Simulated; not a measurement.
```json
{"subject": "Simulated STM of F-GaN-H chair, 2 layers, AA", "lattice_ang": [[3.2094, 0.0, 0.0], [-1.6047, 2.7794, 0.0], [0.0, 0.0, 25.3713]], "atoms": [["H", 0.6667, 0.3333, 0.335], ["N", 0.6667, 0.3333, 0.3753], ["Ga", 0.3333, 0.6667, 0.3994], ["F", 0.3333, 0.6667, 0.4681], ["H", 0.6667, 0.3333, 0.5319], ["N", 0.6667, 0.3333, 0.572], ["Ga", 0.3333, 0.6667, 0.5969], ["F", 0.3333, 0.6667, 0.665]], "method": "plane-wave DFT, r2SCAN-D4, built-in PAW; Tersoff-Hamann images (and 1 further level or step)", "program": "unnamed code", "settings_of_one_run": "cutoff 600 eV, 24×24×1 k-mesh, Fermi-Dirac occupations, smearing width 0.05 eV, surface F-GaN-H chair, 2 layers, AA, biases (-1.2, -2, -2.8, 1.2, 2, 2.8) V, heights (2.5, 4) Å", "cost": "4 runs, 16 min in all on 4 threads of Arm Neoverse V1, shared host (the runs of this entry)", "notes": "The program’s warnings: vacuum below Fermi and xc potential rough in thin density. The windows at +1.2, +2 and +2.8 V reach states that don’t decay into the vacuum as tunnelling states do, and are left out. Spin-orbit coupling is left out.", "results": {"work_function": "11.5 eV", "filled_states_sample_bias_minus_1p2_v_setpoint_the_mean_density_at_2p5_a": "corrugation 0.42 Å, highest 0.9 Å off the nearest upper atom (N)", "filled_states_sample_bias_minus_1p2_v_setpoint_the_mean_density_at_4_a": "corrugation 0.25 Å, highest 1.9 Å off the nearest upper atom (F)", "filled_states_sample_bias_minus_2_v_setpoint_the_mean_density_at_2p5_a": "corrugation 0.34 Å, highest over F", "filled_states_sample_bias_minus_2_v_setpoint_the_mean_density_at_4_a": "corrugation 0.13 Å, highest over F", "filled_states_sample_bias_minus_2p8_v_setpoint_the_mean_density_at_2p5_a": "corrugation 0.34 Å, highest over F", "filled_states_sample_bias_minus_2p8_v_setpoint_the_mean_density_at_4_a": "corrugation 0.13 Å, highest over F"}}
```

[Logs are printed without paths, hosts, clocks, repeated set-up lines and the standing remarks that a program may print on its own settings, such as how far it seeks lower states.]

[Hosts, paths, dates, database ids (printed as entryN), source tags and the programs' standing remarks are cut or masked in the printed files.]
